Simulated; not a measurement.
# Lattice dynamics of SnCl2 (model cell, started as CdI2 type), part 2 of 3

How does SnCl2 (model cell, started as CdI2 type) vibrate, and is this structure a minimum?

DFT PBEsol, scalar-relativistic, plane waves, PAW.

So far. Step 4 (Relaxing to small forces for the phonons): The largest force component left is 0.41 meV/Å and the pressure is 0.004 GPa, within the tolerances set. The cell now holds 31.57 Å³/atom. The relaxed cell has a = 4.204, c = 6.187 Å (conventional setting).

The structure was built from a prototype and need not be the compound's stable phase.

## 5. Linear response at the zone centre

The zone centre comes first: it holds the modes that light can see, as far as symmetry allows. The response to a homogeneous field gives the Born charges and the dielectric tensor, and its change with displacement the Raman tensors.

Contents of input.yaml:

```yaml
crystal:
  lattice:
    - [4.2044724114, 0.0, 0.0]
    - [-2.1022362057, 3.6411799178, 0.0]
    - [0.0, 0.0, 6.1865968417]
  atoms:
    - { symbol: Sn, position: [0.0, 0.0, 0.0] }
    - { symbol: Cl, position: [0.3333333333, 0.6666666667, 0.2403134684] }
    - { symbol: Cl, position: [0.6666666667, 0.3333333333, 0.7596865316] }
kpoints:
  mp_grid: { grid: [9, 9, 4] }
hamiltonian:
  xc: pbesol
scf:
  occupations: { method: fixed }
output:
  eigenvalues: true
phonons:
  method: dfpt
  dielectric: true
  rigid_motions: translations
  raman: true
```

Command:

```bash
$ dft run input.yaml --threads 4 --pin off --max-ram 7168MiB --backend cpu --events-out ev --progress --plain --runs-dir out
```

Numbers of over 12 decimals in the logs are rounded to 6 here.

Log:

```text
[...]
Crystal: 3 atoms, lattice volume = 94.712 Å³
Basis set: ecut = 420 eV, 1839 PW (Γ), exchange–correlation on 60×60×90 points (8 copies of the dense FFT grid, shifted against one another)
Bands: 18, of which v1, the nominal top of the filled ones, is band 14 counted from 1 (13 counted from 0)
Symmetry: 12 space group operations
k-points: 95 of 324 (irreducible under 2 space group operations, time reversal used)
[...]
SCF iter   1: F=—  HF=-8074.206527 eV  |F-HF|=—  |Δ(HF+E_count)|=         —  Δρ=3.63e-3  dr2=1.93e-2  ethr=1.77e-3  ⟨swp⟩=5.0  Hψ=7634  notcnv=0  defer=180
[...]
SCF iter   9: F=-8074.199858 eV  HF=-8074.199858 eV  |F-HF|=9.09e-12  |Δ(HF+E_count)|=  3.49e-10  Δρ=5.55e-8  dr2=3.51e-12  ethr=1.00e-12  ⟨swp⟩=9.9  Hψ=11671  notcnv=0
SCF 1 converged in 9 iterations: F = -8074.199858 eV  dr2 = 3.51e-12
[...]
NSCF: frozen V_eff on 4 k-points
DFPT response loops at Γ: preconditioner auto → none (the input reference at scf.mixing.eps_inf says where Resta's filter doesn't serve); β = 0.50; Broyden in place of MSR1
── the response to a field inside a basis, on 10×10×6 k-points: an SCF that follows is theirs, and a resumed run solves both again ──
Bands: 15, of which v1, the nominal top of the filled ones, is band 14 counted from 1 (13 counted from 0)
k-points: 165 of 600 (irreducible under 4 space group operations)
[...]
Eigensolver: Dense (165 Hₖ)
SCF iter   1: F=—  HF=-8074.197036 eV  |F-HF|=—  |Δ(HF+E_count)|=         —  Δρ=9.61e-5  dr2=1.38e-6  ethr=1.00e-1
[...]
SCF iter   5: F=-8074.197038 eV  HF=-8074.197038 eV  |F-HF|=4.64e-11  |Δ(HF+E_count)|=  3.11e-10  Δρ=2.37e-7  dr2=8.86e-11  ethr=2.52e-12
SCF 1 converged in 5 iterations: F = -8074.197038 eV  dr2 = 8.86e-11
[...]
SCF converged after 9 iterations
Free energy (F): -8074.199858 eV
[...]
Internal energy: -8074.199858 eV  (E = F + TS)
E sigma→0 (E₀):  -8074.199858 eV
Fermi energy:    2.938800 eV
[...]
--- Band table (eV; the first three rows and the last of 95) ---
  k-point 0: bands = [... 10 lower, 0.6624, 0.6624, 1.2461, 1.6853, 5.1573, 6.8961, 6.8961, 10.0749]
  k-point 1: bands = [... 10 lower, 0.7045, 0.7045, 0.8255, 2.1139, 5.0702, 6.8464, 6.8464, 10.4105]
  k-point 2: bands = [... 10 lower, 0.5758, 0.7305, 0.7305, 2.3756, 4.9755, 6.7983, 6.7983, 11.1796]
  k-point 94: bands = [... 10 lower, 0.0578, 0.8726, 0.9664, 2.7119, 6.5992, 6.9622, 7.5855, 10.2406]
--- Phonons (Γ-DFPT): 4 representative perturbations + reference, on 95 of 324 k-points (Σ response iterations 13) ---
  k mesh reduced under 2 symmetry operations, with k and −k counted as one. Each operation leaves every solved perturbation unchanged. A smaller set is not considered because the run solves the response to a homogeneous field
  ASR residual: 8.070e-5 → 0.000e0 eV/Å²; symmetrization residual: 1.354e-5 eV/Å²
  ASR residual per site (eV/Å²): 8.07e-5 2.57e-5 2.57e-5
  Γ frequencies (cm⁻¹): 0.00 0.00 0.00 57.17 57.17 147.38 147.38 172.42 182.27
  ε∞ (high-frequency dielectric tensor):
        4.700013     0.000000     0.000000
        0.000000     4.700013     0.000000
        0.000000     0.000000     2.975580
  ε⁰ (static dielectric tensor: ions relaxed, cell fixed):
       68.139144    -0.000000     0.000000
       -0.000000    68.139144    -0.000000
        0.000000    -0.000000     3.724133
  ε⁰ − ε∞ (ionic part):
       63.439131    -0.000000     0.000000
       -0.000000    63.439131    -0.000000
        0.000000    -0.000000     0.748552
  softest optical mode at Γ: 57.17 cm⁻¹; the repairs (sum rule, projections) moved no ω² at Γ by more than (1.06 cm⁻¹)²
  Born effective charges Z* (e; rows j = field, columns β = displacement):
    site 0:
         4.20909    0.00000    0.00000
         0.00000    4.20909   -0.00000
         0.00000   -0.00000    1.45766
    site 1:
        -2.10454   -0.00000   -0.00000
        -0.00000   -2.10454    0.00000
        -0.00000    0.00000   -0.72883
    site 2:
        -2.10454   -0.00000   -0.00000
        -0.00000   -2.10454   -0.00000
        -0.00000    0.00000   -0.72883
  Z* charge neutrality: 1.010e-3 e pre-enforcement
  solved inside a basis spanned on kpoints, on 10×10×6 k-points: ε∞ is read to err by 1.2e-2, Z* by 1.5e-2 e (field_mesh: kpoints solves on kpoints); Z* is corrected for what the basis lacks
  Raman tensors (in the event stream and the table raman_tensors.tsv): an entry may err by 4.3e-3 Å², one of the second-order susceptibility by 1.5e-20 pm/V (basis, points and sum rule); their sum over the sites missed zero by 8.882e-16 Å² ahead of its enforcement
  optical modes at Γ without the LO–TO term, one row a degenerate level:
      ω (cm⁻¹)  modes    IR ((D/Å)²/amu)  static Raman (Å⁴/amu)  depolarisation
         57.17      2            18.4160                 0.0000               —
        147.38      2             0.0000                17.2024           0.750
        172.42      1             0.0000                65.7524           0.132
        182.27      1             1.1043                 0.0000               —
  optical modes at Γ + LO–TO along q̂ = [1.0000, 0.0000, 0.0000]:
      ω (cm⁻¹)  modes    IR ((D/Å)²/amu)  static Raman (Å⁴/amu)  depolarisation
         57.17      1             9.2080                 0.0000               —
        147.38      2             0.0000                17.2024           0.750
        172.42      1             0.0000                65.7524           0.132
        182.27      1             1.1043                 0.0000               —
        217.69      1             9.2080                 0.0000               —
  optical modes at Γ + LO–TO along q̂ = [0.0000, 1.0000, 0.0000]:
      ω (cm⁻¹)  modes    IR ((D/Å)²/amu)  static Raman (Å⁴/amu)  depolarisation
         57.17      1             9.2080                 0.0000               —
        147.38      2             0.0000                17.2024           0.750
        172.42      1             0.0000                65.7524           0.132
        182.27      1             1.1043                 0.0000               —
        217.69      1             9.2080                 0.0000               —
  optical modes at Γ + LO–TO along q̂ = [0.0000, 0.0000, 1.0000]:
      ω (cm⁻¹)  modes    IR ((D/Å)²/amu)  static Raman (Å⁴/amu)  depolarisation
         57.17      2            18.4160                 0.0000               —
        147.38      2             0.0000                17.2024           0.750
        172.42      1             0.0000                65.7524           0.132
        203.91      1             1.1043                 0.0000               —
```

Run time: 6.1 min. Hardware: 4 threads of Arm Neoverse V1, shared host; peak memory 2 GiB.

In the SCF lines HF is the Harris–Foulkes energy and dr2 the Hartree energy of the density residual, in eV; the loop may stop once dr2 is under the threshold and the program's other checks hold. Hψ counts applications of the Hamiltonian.

Numbers from this step:

- sum-rule residual before enforcement: 8.07e-5 eV/Å²
- miss of the charge sum rule: 0.001010 e
- estimated error of the dielectric tensor: 0.01183
- estimated error of the Born charges: 0.01495 e
- point group: -3m
- highest optical mode at the zone centre (no LO-TO term): 182.3 cm⁻¹
- lowest optical zone-centre mode: 57.17 cm⁻¹
- mean high-frequency dielectric constant: 4.125
- largest Born charge (third of the trace): 3.292 e
- mean static dielectric constant: 46.67
- top of the zone-centre spectrum with the field: 217.7 cm⁻¹

Without the LO-TO term. Patterns of degenerate modes are one choice out of their space. The modes at Γ (shares of kinetic energy by element, %):

```csv
mode,frequency (cm⁻¹),symmetry,Sn %,Cl %
1,0.0,acoustic,63,37
2,0.0,acoustic,63,37
3,0.0,acoustic,63,37
4,57.2,Eu,37,63
5,57.2,Eu,37,63
6,147.4,Eg,0,100
7,147.4,Eg,0,100
8,172.4,A1g,0,100
9,182.3,A2u,37,63
```

Displacements in mode 4 (57.2 cm⁻¹), the largest set to 1:
```
Sn1  0.60  0.27  0.00
Cl2 -1.00 -0.45  0.00
Cl3 -1.00 -0.45  0.00
```

Displacements in mode 7 (147.4 cm⁻¹), the largest set to 1:
```
Sn1  0.00  0.00  0.00
Cl2  1.00  0.38  0.00
Cl3 -1.00 -0.38  0.00
```

Optical modes at the zone centre, without and with the macroscopic field of the longitudinal modes; each column is sorted by frequency, so a row need not hold one and the same mode. Modes with and without the field, by row:

```csv
rank among optical modes,no field (cm⁻¹),"q along (1, 0, 0) (cm⁻¹)","q along (0, 0, 1) (cm⁻¹)"
1,57.2,57.2,57.2
2,57.2,147.4,57.2
3,147.4,147.4,147.4
4,147.4,172.4,147.4
5,172.4,182.3,172.4
6,182.3,217.7,203.9
```

Born charge (rows field, columns displacement) (e), principal values of the symmetric part by kind of site:

```csv
atom,atoms with these values,low,middle,high,mean
Sn1,1,1.46,4.21,4.21,3.29
Cl2,2,-2.10,-2.10,-0.73,-1.65
```

In full for Cl2:

```
-2.10  0.00  0.00
 0.00 -2.10  0.00
 0.00  0.00 -0.73
```

High-frequency dielectric tensor:

```
4.70 0.00 0.00
0.00 4.70 0.00
0.00 0.00 2.98
```

Static dielectric tensor (ions relaxed, fixed cell):

```
68.14  0.00  0.00
 0.00 68.14  0.00
 0.00  0.00  3.72
```

Transverse modes. Infrared lines, with heights relative to the strongest:

```csv
position (cm⁻¹),label,relative intensity
57,Eu,100
147,Eg,0.0
172,A1g,0.0
182,A2u,6.0
```

Activity x (w_L - w)^4 (n + 1)/w, 532 nm, 300 K; modes without the macroscopic field alone. Lines of the Raman spectrum (strongest = 100):

```csv
position (cm⁻¹),label,relative intensity
57,Eu,0.0
147,Eg,34
172,A1g,100
182,A2u,0.0
```

Before it was imposed, the acoustic sum rule was missed by 8.1e-5 eV/Å² and the charge sum rule by 0.0010 e. Small misses are needed for a sound result but don't prove that mesh and cutoff are converged. The lowest optical mode is real, 57.2 cm⁻¹.

[end of part 2 of 3]

[Logs are printed without paths, hosts, clocks, repeated set-up lines and the standing remarks that a program may print on its own settings, such as how far it seeks lower states.]

[Hosts, paths, dates, database ids (printed as entryN), source tags and the programs' standing remarks are cut or masked in the printed files.]
